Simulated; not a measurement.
# Simulated STM of Fe(100)-(3x1)-Bi, hollow site, part 2 of 2

Aim: Tersoff-Hamann images and vacuum spectra of Fe(100)-(3x1)-Bi, hollow site.

Plane-wave DFT, PBE, built-in PAW (the session's first sound run).

So far, work function, upper face (eV): step 2 (relaxation) 3.91.

### 3. Images and spectra (continued)

Band density in the ca plane at fractional y = 0.500, with atoms of Fe and Bi within 0.2 Å of it.

Ten steps, logarithmic in the rise over the least value, from '0' (0.00 Å⁻³) to '9' (0.50 Å⁻³), each cell a mean:
```
01111111011111110111111110000000000000000000
01111223232111232221111000000000000000000000
01111247763112477531110000000000000000000000
01111138972111599621100000000000000000000000
01111247873112588621110000000000000000000000
01111234332112344421111000000000000000000000
01111111011111111111111000000000000000000000
01111110001111100011211000000000000000000000
01111121111111111211111000000000000000000000
01111234442112345421110000000000000000000000
01111247873112589621100000000000000000000000
01111138972111599621100000000000000000000000
01111246663112466531110000000000000000000000
01111222222111222221111000000000000000000000
01111111001111100111111111000000000000000000
01111110001111100111111111110000000000000000
01111222121111221221111111111000000000000000
01111236652111366631111111121000000000000000
01111248973111489831111011111100000000000000
01111248973111489741111011111100000000000000
01111235552111355531111111121000000000000000
01111121111111111221111111111000000000000000
01111110001111000011111111110000000000000000
```
Columns run along c (16.0 Å, from fractional 0.29 to 0.93 of the cell), rows up along a (8.6 Å). Atoms in or near the plane, at fractional coordinates: Fe at (0.40, 0.17), Fe at (0.40, 0.50), Fe at (0.40, 0.83), Fe at (0.52, 0.17), Fe at (0.52, 0.50), Fe at (0.52, 0.83), Bi at (0.65, 0.17).

Band density in the ca plane at fractional y = 0.500, with atoms of Fe and Bi within 0.2 Å of it.

Values in Å⁻³, 12 rows by 16 columns, each cell a mean:
```
0.0 0.0 0.0 0.1 0.0 0.1 0.0 0.0 0.0 0.0 0.0 0.0 0.0 0.0 0.0 0.0
0.0 0.0 0.6 0.8 0.0 1.0 0.5 0.0 0.0 0.0 0.0 0.0 0.0 0.0 0.0 0.0
0.0 0.0 0.4 0.5 0.0 0.7 0.4 0.0 0.0 0.0 0.0 0.0 0.0 0.0 0.0 0.0
0.0 0.0 0.0 0.0 0.0 0.0 0.0 0.0 0.0 0.0 0.0 0.0 0.0 0.0 0.0 0.0
0.0 0.0 0.1 0.1 0.0 0.1 0.1 0.0 0.0 0.0 0.0 0.0 0.0 0.0 0.0 0.0
0.0 0.0 0.6 0.8 0.0 1.1 0.6 0.0 0.0 0.0 0.0 0.0 0.0 0.0 0.0 0.0
0.0 0.0 0.4 0.5 0.0 0.6 0.3 0.0 0.0 0.0 0.0 0.0 0.0 0.0 0.0 0.0
0.0 0.0 0.0 0.0 0.0 0.0 0.0 0.0 0.0 0.0 0.0 0.0 0.0 0.0 0.0 0.0
0.0 0.0 0.0 0.1 0.0 0.0 0.0 0.0 0.0 0.0 0.0 0.0 0.0 0.0 0.0 0.0
0.0 0.0 0.6 0.8 0.0 0.7 0.6 0.0 0.0 0.0 0.0 0.0 0.0 0.0 0.0 0.0
0.0 0.0 0.4 0.5 0.0 0.4 0.4 0.0 0.0 0.0 0.0 0.0 0.0 0.0 0.0 0.0
0.0 0.0 0.0 0.0 0.0 0.0 0.0 0.0 0.0 0.0 0.0 0.0 0.0 0.0 0.0 0.0
```
Columns run along c (16.0 Å, from fractional 0.29 to 0.93 of the cell), rows up along a (8.6 Å). Atoms in or near the plane, at fractional coordinates: Fe at (0.40, 0.17), Fe at (0.40, 0.50), Fe at (0.40, 0.83), Fe at (0.52, 0.17), Fe at (0.52, 0.50), Fe at (0.52, 0.83), Bi at (0.65, 0.17).

By hand: a state at energy E under a flat barrier decays with κ = 0.512 √(barrier in eV) Å⁻¹. For the window at +0.3 V the mean barrier is 3.90 − (+0.15) = 3.75 eV, so κ = 0.99 Å⁻¹ for states at the zone centre; the fit gives 1.08 Å⁻¹. It is larger, as for states with momentum along the surface, which decay faster.

Over the biases and setpoints the corrugation runs from 1.2 to 1.9 Å.

### 4. The same run with other settings

A run with a changed input: it repeats the earlier run that gave the images with kpoints.mp_grid.grid from [8, 20, 1] to [2, 5, 1]; its output block differs too.

Input file input.yaml:

```yaml
crystal:
  lattice:
    - [8.61, 0.0, 0.0]
    - [0.0, 2.87, 0.0]
    - [0.0, 0.0, 24.7487682793]
  atoms:
    - { symbol: Fe, position: [1.7e-09, 0.0, 0.3434514358], spin: 2.5 }
    - { symbol: Fe, position: [0.3333333317, 0.0, 0.3434514358], spin: 2.5 }
    - { symbol: Fe, position: [0.6666666667, 0.0, 0.3434514358], spin: 2.5 }
    - { symbol: Fe, position: [0.1666666667, 0.5, 0.4014341194], spin: 2.5 }
    - { symbol: Fe, position: [0.5000000017, 0.5, 0.4014341194], spin: 2.5 }
    - { symbol: Fe, position: [0.8333333317, 0.5, 0.4014341194], spin: 2.5 }
    - { symbol: Fe, position: [0.0016780071, 0.0, 0.459590453], spin: 2.5 }
    - { symbol: Fe, position: [0.3316553263, 0.0, 0.459590453], spin: 2.5 }
    - { symbol: Fe, position: [0.6666666667, 0.0, 0.4576123937], spin: 2.5 }
    - { symbol: Fe, position: [0.1666666667, 0.5, 0.5197852459], spin: 2.5 }
    - { symbol: Fe, position: [0.5034099885, 0.5, 0.5150872488], spin: 2.5 }
    - { symbol: Fe, position: [0.8299233448, 0.5, 0.5150872488], spin: 2.5 }
    - { symbol: Fe, position: [-0.0226892594, 0.0, 0.5726266277], spin: 2.5 }
    - { symbol: Fe, position: [0.3560225928, 0.0, 0.5726266277], spin: 2.5 }
    - { symbol: Fe, position: [0.6666666667, 0.0, 0.5722686042], spin: 2.5 }
    - { symbol: Bi, position: [0.1666666667, 0.5, 0.6453843503] }
magnetization:
  spin_polarized: true
kpoints:
  mp_grid: { grid: [2, 5, 1] }
hamiltonian:
  xc: pbe
scf:
  occupations: { method: fermi_dirac, width: 0.05 }
  convergence: { dr2_threshold: 1.0e-09 }
  n_extra_bands: 31
efield:
  axis: 3
  dipole_correction: true
  ramp_position: 0.97
  ramp_width: 0.06
output:
  band_densities: [{ e_range: [-1.0, 0] }, { e_range: [0, 1.0] }]
  write_potential: true
  write_density: true
  volumetric_format: npy
```

The run is started by

```console
> dft run input.yaml --threads 4 --pin off --max-ram 12288MiB --backend cpu --events-out ev --progress --plain --runs-dir out
```

It took 2.9 min on 4 threads of Arm Neoverse V1, shared host; peak memory 2.8 GiB; 11 min of CPU time.

```tsv
quantity	this run	earlier run	difference
work function, upper face (eV)	3.927	3.900	0.027
work function, lower face (eV)	3.839	3.816	0.023
dipole along the normal (e·Å)	-0.01194	-0.01152	-4.2e-4
total moment (μB)	39.04	39.08	-0.041
decay constant at -1 V (Å⁻¹)	1.149	1.141	0.0073
corrugation at -1 V, setpoint from 3 Å (Å)	1.874	1.838	0.036
corrugation at -1 V, setpoint from 3 Å, polarised tip (Å)	1.877	1.850	0.027
decay constant at +1 V (Å⁻¹)	1.035	1.038	-0.0027
corrugation at +1 V, setpoint from 3 Å (Å)	1.458	1.537	-0.079
```

What moves beyond 0.01 in its unit (for the dipole 0.5 % and 5e-5 e·Å, for corrugations under 0.1 Å a tenth of their size): corrugation at +1 V, setpoint from 3 Å (-0.0786 Å), dipole along the normal (-0.000423 e·Å), corrugation at -1 V, setpoint from 3 Å (+0.0362 Å), corrugation at -1 V, setpoint from 3 Å, polarised tip (+0.0269 Å) and work function, upper face (+0.0265 eV), among others.

The change shows in the results, which are not taken further.

### 5. Varying the input

This step: plane-wave DFT, PBE, built-in PAW; Tersoff-Hamann images, but for the change named below.

Another changed input: it repeats the earlier run that gave the images with scf.mixing.algorithm to msr1, scf.mixing.beta to 0.3, scf.occupations.width from 0.05 to 0.1 and hamiltonian.dispersion to d3bjatm; its output block differs too.

input.yaml: that of step 4 with these lines changed.

```diff
@@ -25,9 +25,11 @@
 kpoints:
-  mp_grid: { grid: [2, 5, 1] }
+  mp_grid: { grid: [8, 20, 1] }
 hamiltonian:
   xc: pbe
+  dispersion: d3bjatm
 scf:
-  occupations: { method: fermi_dirac, width: 0.05 }
+  occupations: { method: fermi_dirac, width: 0.1 }
   convergence: { dr2_threshold: 1.0e-09 }
   n_extra_bands: 31
+  mixing: { algorithm: msr1, beta: 0.3 }
 efield:
```

Run time: 28 min. Hardware: 4 threads; peak memory 9.9 GiB; 1.8 h of CPU time.

Numbers from this step:

* energy at zero smearing: -79600.9960 eV
* total moment: 38.81 μB
* work function, upper face: 3.911 eV
* work function, lower face: 3.840 eV
* dipole along the normal: -0.009623 e·Å
* decay constant at -1 V: 1.143 Å⁻¹
* decay constant at +1 V: 1.039 Å⁻¹
* step between the vacuum levels: 0.07047 eV

Tip height over the top atom over a1 and a2. Constant current at the density 1.069e-04 e/Å^3, sample bias -1 V.

Ten even steps from '_' (1.65 Å) to '@' (3.49 Å):
```
##%%%%@@@@@@@@@@%%%%##**++==--::..______________..::--==++**
##%%%%@@@@@@@@@@%%%%##**++==--::..______________..::--==++**
##%%%%@@@@@@@@@@%%%%##**++==--::..______________..::--==++**
##%%@@@@@@@@@@@@@@%%####**==--::..______________..::--==**##
##%%@@@@@@@@@@@@@@%%####**++--::..______________..::--++**##
%%%%@@@@@@@@@@@@@@%%%%##**++--::..______________..::--++**##
%%%%@@@@@@@@@@@@@@%%%%##**++--::..______________..::--++**##
%%%%@@@@@@@@@@@@@@%%%%##**++--::..______________..::--++**##
%%%%@@@@@@@@@@@@@@%%%%##**++--::..______________..::--++**##
%%%%@@@@@@@@@@@@@@%%%%##**++==::..______________..::==++**##
%%%%@@@@@@@@@@@@@@%%%%##**++--::..______________..::--++**##
%%%%@@@@@@@@@@@@@@%%%%##**++--::..______________..::--++**##
%%%%@@@@@@@@@@@@@@%%%%##**++--::..______________..::--++**##
%%%%@@@@@@@@@@@@@@%%%%##**++--::..______________..::--++**##
##%%@@@@@@@@@@@@@@%%####**++--::..______________..::--++**##
##%%@@@@@@@@@@@@@@%%####**==--::..______________..::--==**##
##%%%%@@@@@@@@@@%%%%##**++==--::..______________..::--==++**
##%%%%@@@@@@@@@@%%%%##**++==--::..______________..::--==++**
##%%%%@@@@@@@@@@%%%%##**++==--::..______________..::--==++**
##%%%%@@@@@@@@@@%%%%##**++==--::..______________..::--==++**
```
Columns: a1 from 0 to 0.967; rows upwards: a2 from 0 to 0.95.

Tip height over the top atom over a1 and a2. Constant current at the density 1.076e-04 e/Å^3, sample bias -1 V, tip polarisation 0.4 along the up spin.

Ten even steps from '_' (1.62 Å) to '@' (3.48 Å):
```
##%%%%@@@@@@@@@@%%%%####**++--::..______________..::--++**##
##%%%%@@@@@@@@@@%%%%####**++--::..______________..::--++**##
##%%@@@@@@@@@@@@@@%%####**++--::..______________..::--++**##
%%%%@@@@@@@@@@@@@@%%%%##**++--::..______________..::--++**##
%%%%@@@@@@@@@@@@@@%%%%##**++==::..______________..::==++**##
%%%%@@@@@@@@@@@@@@%%%%##**++==::..______________..::==++**##
%%%%@@@@@@@@@@@@@@%%%%##**++==::..______________..::==++**##
%%%%@@@@@@@@@@@@@@%%%%##**++==::..______________..::==++**##
%%%%@@@@@@@@@@@@@@%%%%##**++==::..______________..::==++**##
%%%%@@@@@@@@@@@@@@%%%%##**++==::..______________..::==++**##
%%%%@@@@@@@@@@@@@@%%%%##**++==::..______________..::==++**##
%%%%@@@@@@@@@@@@@@%%%%##**++==::..______________..::==++**##
%%%%@@@@@@@@@@@@@@%%%%##**++==::..______________..::==++**##
%%%%@@@@@@@@@@@@@@%%%%##**++==::..______________..::==++**##
%%%%@@@@@@@@@@@@@@%%%%##**++==::..______________..::==++**##
%%%%@@@@@@@@@@@@@@%%%%##**++--::..______________..::--++**##
##%%@@@@@@@@@@@@@@%%####**++--::..______________..::--++**##
##%%%%@@@@@@@@@@%%%%####**++--::..______________..::--++**##
##%%%%@@@@@@@@@@%%%%####**++--::..______________..::--++**##
##%%%%@@@@@@@@@@%%%%####**++--::..______________..::--++**##
```
Columns: a1 from 0 to 0.967; rows upwards: a2 from 0 to 0.95.

Tip height over the top atom over a1 and a2. Constant current at the density 1.826e-04 e/Å^3, sample bias +1 V.

Ten even steps from '0' (2.00 Å) to '9' (3.54 Å):
```
678999998765421000000000001245
678999998765421000000000001245
678999998765421000000000001245
788999998875421000000000001245
788999998875421000000000001245
788999998876421000000000001246
789999999876421000000000001246
789999999876431000000000001346
789999999876431000000000001346
789999999876431000000000001346
789999999876431000000000001346
789999999876431000000000001346
789999999876421000000000001246
788999998876421000000000001246
788999998875421000000000001245
788999998875421000000000001245
678999998765421000000000001245
678999998765421000000000001245
678999998765421000000000001245
678999998765421000000000001245
```
Columns: a1 from 0 to 0.967; rows upwards: a2 from 0 to 0.95.

Tip height over the top atom over a1 and a2. Constant current at the density 1.868e-04 e/Å^3, sample bias +1 V, tip polarisation 0.4 along the up spin.

Ten even steps from '0' (1.93 Å) to '9' (3.53 Å):
```
788999998875431000000000001345
788999998876431000000000001346
788999998876431000000000001346
788999998876431000000000001346
788999998876431000000000001346
789999999876532000000000002356
789999999876532000000000002356
789999999876532000000000002356
789999999876532000000000002356
789999999876532000000000002356
789999999876532000000000002356
789999999876532000000000002356
789999999876532000000000002356
789999999876532000000000002356
788999998876431000000000001346
788999998876431000000000001346
788999998876431000000000001346
788999998876431000000000001346
788999998875431000000000001345
788999998875431000000000001345
```
Columns: a1 from 0 to 0.967; rows upwards: a2 from 0 to 0.95.

Site moment by atom:

```tsv
atom	site moment (μB)
Fe1	2.97
Fe2	2.97
Fe3	2.97
Fe4	2.39
Fe5	2.40
Fe6	2.40
Fe7	2.49
Fe8	2.49
Fe9	2.44
Fe10	2.57
Fe11	2.25
Fe12	2.25
Fe13	2.55
Fe14	2.55
Fe15	2.93
Bi16	-0.06
```

```tsv
quantity	this run	earlier run	difference
work function, upper face (eV)	3.911	3.900	0.010
work function, lower face (eV)	3.840	3.816	0.024
dipole along the normal (e·Å)	-0.009623	-0.01152	0.0019
total moment (μB)	38.81	39.08	-0.27
decay constant at -1 V (Å⁻¹)	1.143	1.141	0.0012
corrugation at -1 V, setpoint from 3 Å (Å)	1.844	1.838	0.0063
corrugation at -1 V, setpoint from 3 Å, polarised tip (Å)	1.853	1.850	0.0036
decay constant at +1 V (Å⁻¹)	1.039	1.038	0.0012
corrugation at +1 V, setpoint from 3 Å (Å)	1.534	1.537	-0.0030
```

What moves beyond 0.01 in its unit (for the dipole 0.5 % and 5e-5 e·Å, for corrugations under 0.1 Å a tenth of their size): dipole along the normal (+0.0019 e·Å), total moment (-0.275 μB), work function, lower face (+0.0241 eV) and work function, upper face (+0.0102 eV).

### 6. Results

```yaml
work_function: 3.90 eV
filled_states_sample_bias_minus_0p3_v_setpoint_the_mean_density_at_3_a: corrugation 1.8 Å, highest over Bi
filled_states_sample_bias_minus_0p3_v_setpoint_the_mean_density_at_5_a: corrugation 1.3 Å, highest over Bi
filled_states_sample_bias_minus_1_v_setpoint_the_mean_density_at_3_a: corrugation 1.8 Å, highest over Bi
filled_states_sample_bias_minus_1_v_setpoint_the_mean_density_at_5_a: corrugation 1.4 Å, highest over Bi
filled_states_sample_bias_minus_2_v_setpoint_the_mean_density_at_3_a: corrugation 1.9 Å, highest over Bi
filled_states_sample_bias_minus_2_v_setpoint_the_mean_density_at_5_a: corrugation 1.4 Å, highest over Bi
empty_states_sample_bias_plus_0p3_v_setpoint_the_mean_density_at_3_a: corrugation 1.6 Å, highest over Bi
empty_states_sample_bias_plus_0p3_v_setpoint_the_mean_density_at_5_a: corrugation 1.5 Å, highest over Bi
empty_states_sample_bias_plus_1_v_setpoint_the_mean_density_at_3_a: corrugation 1.5 Å, highest over Bi
empty_states_sample_bias_plus_1_v_setpoint_the_mean_density_at_5_a: corrugation 1.3 Å, highest over Bi
empty_states_sample_bias_plus_2_v_setpoint_the_mean_density_at_3_a: corrugation 1.6 Å, highest over Bi
empty_states_sample_bias_plus_2_v_setpoint_the_mean_density_at_5_a: corrugation 1.2 Å, highest over Bi
```

The bright spots lie over Bi in the filled states and over Bi in the empty states, with corrugations from 1.2 to 1.9 Å. Between 3 and 5 Å the density falls as exp(−2κz) with κ from 0.90 to 1.20 Å⁻¹, so the current drops by a factor of 6.0 to 11 per ångström. A spin-polarised tip changes the corrugation; over all biases run the largest change is from 1.6 to 1.7 Å. The Tersoff-Hamann model takes an s-wave tip and leaves out forces between tip and sample. The in-plane cell was held at the value typed in, not relaxed. The magnetic order is the one reached from the typed start; other orders were not compared. Spin-orbit coupling is left out, which matters for the bands of elements this heavy.

[Logs are printed without paths, hosts, clocks, repeated set-up lines and the standing remarks that a program may print on its own settings, such as how far it seeks lower states.]

[Hosts, paths, dates, database ids (printed as entryN), source tags and the programs' standing remarks are cut or masked in the printed files.]
